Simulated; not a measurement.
# Band extrema and thermoelectric coefficients of Ga4AsP3 (ordered alloy, x = 0.75, cubic ordering, run in its primitive cell, cell built by hand)

How do electrons and holes move in Ga4AsP3 (ordered alloy, x = 0.75, cubic ordering, run in its primitive cell, cell built by hand)? Find the band edges, their curvature and the transport coefficients against doping.

Program: an electronic-structure code. Level of theory: DFT r2SCAN, scalar-relativistic, plane waves, PAW; PAW set soft_1. Results are calculated unless marked as measured.

The structure was built from a prototype and need not be the compound's stable phase.

### 1. Starting point

It takes space group P-43m (No. 215, cubic). The conventional cell has a = 5.501 Å, b = 5.501 Å, c = 5.501 Å, α = 90.00°, β = 90.00°, γ = 90.00°. Nearest to P lie 4 Ga at 2.38 Å. Nearest to As lie 4 Ga at 2.38 Å. Ga has 3 P at 2.38 Å and 1 As at 2.38 Å nearest. Farther neighbours are not listed.

### 2. A first look on a coarse mesh

A cheap first run: it tells metal from semiconductor and sets the mesh and the occupations of what follows.

The input, input.yaml:

```yaml
crystal:
  lattice:
    - [5.5015, 0.0, 0.0]
    - [0.0, 5.5015, 0.0]
    - [0.0, 0.0, 5.5015]
  atoms:
    - { symbol: P, position: [0.0, 0.0, 0.5] }
    - { symbol: P, position: [0.0, 0.5, 0.0] }
    - { symbol: P, position: [0.5, 0.0, 0.0] }
    - { symbol: As, position: [0.5, 0.5, 0.5] }
    - { symbol: Ga, position: [0.25, 0.25, 0.75] }
    - { symbol: Ga, position: [0.25, 0.75, 0.25] }
    - { symbol: Ga, position: [0.75, 0.25, 0.25] }
    - { symbol: Ga, position: [0.75, 0.75, 0.75] }
kpoints:
  mp_grid: { grid: [4, 4, 4] }
hamiltonian:
  xc: r2scan
  pseudopotentials: { kind: paw, paw: { folder: soft_1 } }
scf:
  occupations: { method: gaussian, width: 0.1 }
output:
  forces: true
  stress: true
  eigenvalues: true
```

Launch:

```console
$ dft run input.yaml --threads 4 --pin off --max-ram 16384MiB --backend cpu --events-out ev --progress --plain --runs-dir out
```

Numbers of over 12 decimals in the logs are rounded to 6 here.

The program printed:

```text
Engine: dft, aarch64-unknown-linux-gnu
Pseudopotentials: kind: paw
Pseudopotential: P, paw, valence charge 5, recommended cutoff 500 eV (meta_gga), soft_1/P.paw
Pseudopotential: As, paw, valence charge 15, recommended cutoff 500 eV (meta_gga), soft_1/As.paw
Pseudopotential: Ga, paw, valence charge 13, recommended cutoff 500 eV (meta_gga), soft_1/Ga.paw
Functional definition: r2SCAN
  parameter k0 = 0.174
  parameter k1 = 0.065
  parameter a1 = 4.9479
  exchange = r2scan_x(k0 = k0, k1 = k1, a1 = a1)
  correlation = r2scan_c
Crystal: 8 atoms, lattice volume = 166.511 Å³
Basis set: ecut = 500 eV, 4169 PW (Γ), exchange–correlation on 180×180×180 points (64 copies of the dense FFT grid, shifted against one another)
Bands: 50, of which v1, the nominal top of the filled ones, is band 41 counted from 1 (40 counted from 0)
Symmetry: 24 space group operations
Space group: P-43m (ITA 215), of the structure as read, at distance tolerance 5.5e-5 Å
k-points: 10 of 64 (time reversal used)
Non-local potential: P, projectors of the file, l = 0: 2, l = 1: 2, l = 2: 1
Non-local potential: As, projectors of the file, l = 0: 2, l = 1: 2, l = 2: 3, l = 3: 1
Non-local potential: Ga, projectors of the file, l = 0: 2, l = 1: 2, l = 2: 3, l = 3: 1
PAW form: soft (Blöchl's): semilocal exchange-correlation on the pseudo side does not see the compensation charge
PAW frozen core: P, regenerated for the run's functional (the file was generated under x = pbe(κ = 0.804, μ = 0.219515), c = pbe(β = 0.066725))
PAW frozen core: As, regenerated for the run's functional (the file was generated under x = pbe(κ = 0.804, μ = 0.219515), c = pbe(β = 0.066725))
PAW frozen core: Ga, regenerated for the run's functional (the file was generated under x = pbe(κ = 0.804, μ = 0.219515), c = pbe(β = 0.066725))
PAW one-centre angular grid: P, 302 points (default); XC on 160 Gauss nodes
PAW one-centre angular grid: As, 590 points (default); XC on 160 Gauss nodes
PAW one-centre angular grid: Ga, 590 points (default); XC on 160 Gauss nodes
Initial density: superposition of atomic densities (chi_scale 0.1, normalization cell, long waves kept (reshape's long-wave potential 0.01 eV rms))
Initial wavefunctions: pseudopotential atomic-orbital guess
Functional: x = r2scan, c = r2scan; τ floored in thin density (d = 2e-4 eV/Å³)
SCF iter   1: F=—  HF=-22307.158584 eV  |F-HF|=—  |Δ(HF+E_count)|=         —  Δρ=5.07e-2  dr2=2.73e0  dr2_τ=5.59e-2  ethr=3.10e-3  ⟨swp⟩=6.7  Hψ=2012  notcnv=0
preconditioner: auto → Resta (q_TF=auto, 2.424 Å⁻¹)  ε∞=3.7  [insulator: Δε(μ)=1.888 eV  Ē_g=14.880 eV  σ=0.100 eV  W_gap=1.00  n_scr=32 (ndim 8)  ℏωp=24.4 eV  f_vac=0.000  D(μ)=0.00/eV (n_scr^D=0)  ε∞_Penn≈3.7]
SCF iter   2: F=—  HF=-22307.092942 eV  |F-HF|=—  |Δ(HF+E_count)|=   6.56e-2  Δρ=2.81e-2  dr2=8.54e-1  dr2_τ=4.07e-3  ethr=3.10e-3  ⟨swp⟩=2.0  Hψ=639  notcnv=0  defer=31
SCF iter   3: F=—  HF=-22307.146336 eV  |F-HF|=—  |Δ(HF+E_count)|=   5.34e-2  Δρ=4.59e-3  dr2=3.96e-2  dr2_τ=9.67e-4  ethr=1.04e-3  ⟨swp⟩=3.0  Hψ=676  notcnv=0  defer=31
SCF iter   4: F=—  HF=-22307.137344 eV  |F-HF|=—  |Δ(HF+E_count)|=   8.99e-3  Δρ=2.56e-3  dr2=7.39e-3  dr2_τ=1.10e-4  ethr=4.83e-5  ⟨swp⟩=2.0  Hψ=887  notcnv=0  defer=31
SCF iter   5: F=—  HF=-22307.135764 eV  |F-HF|=—  |Δ(HF+E_count)|=   1.58e-3  Δρ=8.93e-4  dr2=1.22e-3  dr2_τ=1.85e-5  ethr=9.02e-6  ⟨swp⟩=2.0  Hψ=823  notcnv=0  defer=31
SCF iter   6: F=—  HF=-22307.136275 eV  |F-HF|=—  |Δ(HF+E_count)|=   5.11e-4  Δρ=1.37e-4  dr2=4.56e-5  dr2_τ=4.70e-7  ethr=1.48e-6  ⟨swp⟩=3.0  Hψ=880  notcnv=0  defer=31
SCF iter   7: F=—  HF=-22307.136276 eV  |F-HF|=—  |Δ(HF+E_count)|=   9.10e-7  Δρ=3.61e-5  dr2=2.50e-6  dr2_τ=5.49e-8  ethr=5.56e-8  ⟨swp⟩=2.0  Hψ=910  notcnv=0  defer=31
SCF iter   8: F=—  HF=-22307.136274 eV  |F-HF|=—  |Δ(HF+E_count)|=   1.95e-6  Δρ=1.81e-5  dr2=4.24e-7  dr2_τ=7.11e-9  ethr=3.05e-9  ⟨swp⟩=2.2  Hψ=883  notcnv=0  defer=31
SCF iter   9: F=-22307.136274 eV  HF=-22307.136274 eV  |F-HF|=4.35e-9  |Δ(HF+E_count)|=   1.65e-7  Δρ=3.66e-6  dr2=1.83e-8  dr2_τ=1.96e-10  ethr=1.22e-10  ⟨swp⟩=12.2  Hψ=2457  notcnv=0
SCF 1 converged in 9 iterations: F = -22307.136274 eV  dr2 = 1.83e-8
  greatest PAW one-centre occupation: 0.999 electrons in one spin orbital (limit 2), on the As atom at site 3 (counted from 0), in its partial waves of l = 2
SCF converged after 9 iterations
Free energy (F): -22307.136274 eV
Harris-Foulkes:  -22307.136274 eV  (|F-HF|=4.35e-9)
Internal energy: -22307.136274 eV  (E = F + TS)
E sigma→0 (E₀):  -22307.136274 eV
Fermi energy:    8.027257 eV
--- Per-component energies (eV) ---
  E_band       = -545.058179
  E_kinetic    = 749.070487
  E_local      = -9071.547631  (includes V_loc(G=0)·N_el)
  E_nonlocal   = -661.288502
  E_hartree    = 5378.476722
  E_xc         = -500.782140
  E_vxc        = -505.399664  (∫ρ·V_xc dr)
  E_paw        = -11750.609289  (= ΣΔE_a)
  E_vpaw       = -1837.642798  (= ΣTr[D̂ρ^β])
  E_aug_tail   = 0.000149  (compensation charges beyond the density's cutoff)
  E_vtau       = 24.798097  (kinetic-family band-sum trace: ∫τ·v_τ [+ j·A + Jᵃ·Aᵃ] dr)
  E_ewald      = -6446.113888
  E_core_change = -4.342182  (= ΣΔE_core)
  E_smearing   = -0.000000  (= −TS)
  E_closure    = -0.000000  (closes the sum)
  Σ components = -22307.136274   (vs F -22307.136274, Δ=0.00e0)
--- Forces (eV/Å), atoms counted from 1 ---
  atom   1  P     -0.00000000    -0.00000000     0.00000000
  atom   2  P     -0.00000000    -0.00000000     0.00000000
  atom   3  P     -0.00000000     0.00000000    -0.00000000
  atom   4  As    -0.00000000    -0.00000000    -0.00000000
  atom   5  Ga    -0.38595576    -0.38595576     0.38595576
  atom   6  Ga    -0.38595576     0.38595576    -0.38595576
  atom   7  Ga     0.38595576    -0.38595576    -0.38595576
  atom   8  Ga     0.38595576     0.38595576     0.38595576
  max |Σ_I F_I| component: 3.33e-16 eV/Å
--- Stress (GPa, compression-positive) ---
        0.236990       0.000000       0.000000
        0.000000       0.236990      -0.000000
        0.000000      -0.000000       0.236990
  P = ⅓ Tr σ = 0.2370 GPa (2.370 kbar)
--- Band table (eV; the first three rows and the last of 10) ---
  k-point 0: bands = [... 37 lower, 4.3172, 7.1042, 7.1042, 7.1042, 8.9749, 8.9836, 8.9836, 9.1243, ... 5 higher]
  k-point 1: bands = [... 37 lower, 4.5808, 5.5001, 6.4317, 6.4317, 8.9696, 9.8757, 10.1009, 10.1307, ... 5 higher]
  k-point 2: bands = [... 37 lower, 5.3302, 5.3302, 5.3753, 5.3753, 9.4808, 9.5501, 11.0852, 11.1306, ... 5 higher]
  k-point 9: bands = [... 37 lower, 5.8965, 6.0049, 6.0049, 6.0049, 8.9447, 8.9941, 8.9941, 8.9941, ... 5 higher]
```

Run time: 4.8 s. Hardware: 4 threads of Arm Neoverse V2, shared host; peak memory 0.81 GiB.

Reading the cycles: dr2 is the Hartree energy of the density residual (eV), the measure of convergence; HF is the Harris–Foulkes estimate of the energy, which meets the free energy F at convergence.

Numbers from this step:

```yaml
free_energy: -22307.1363 eV
pressure: 0.2370 GPa
energy_per_atom: -2788.3920 eV
volume_per_atom: 20.81 Å³/atom
vbm_k: 0, 0, 0
cbm_k: -0.5, -0.5, -0.5
gap_on_the_ground_state_mesh: 1.841 eV
direct_gap_on_the_ground_state_mesh: 1.871 eV
```

Force by atom:

| atom | x (eV/Å) | y (eV/Å) | z (eV/Å) | size |
| --- | --- | --- | --- | --- |
| P1 | 0.000 | 0.000 | 0.000 | 0.000 |
| P2 | 0.000 | 0.000 | 0.000 | 0.000 |
| P3 | 0.000 | 0.000 | 0.000 | 0.000 |
| As4 | 0.000 | 0.000 | 0.000 | 0.000 |
| Ga5 | -0.386 | -0.386 | 0.386 | 0.668 |
| Ga6 | -0.386 | 0.386 | -0.386 | 0.668 |
| Ga7 | 0.386 | -0.386 | -0.386 | 0.668 |
| Ga8 | 0.386 | 0.386 | 0.386 | 0.668 |

The cell starts near rest (0.2 GPa), and the mesh shows a gap of 1.84 eV.

[end of part 1 of 3]

[Launcher and loader lines and one remark on files are left out of these logs.]

[Logs are printed without paths, hosts, clocks, repeated set-up lines and the standing remarks that a program may print on its own settings, such as how far it seeks lower states.]

[Hosts, paths, dates, database ids (printed as entryN), source tags and the programs' standing remarks are cut or masked in the printed files.]
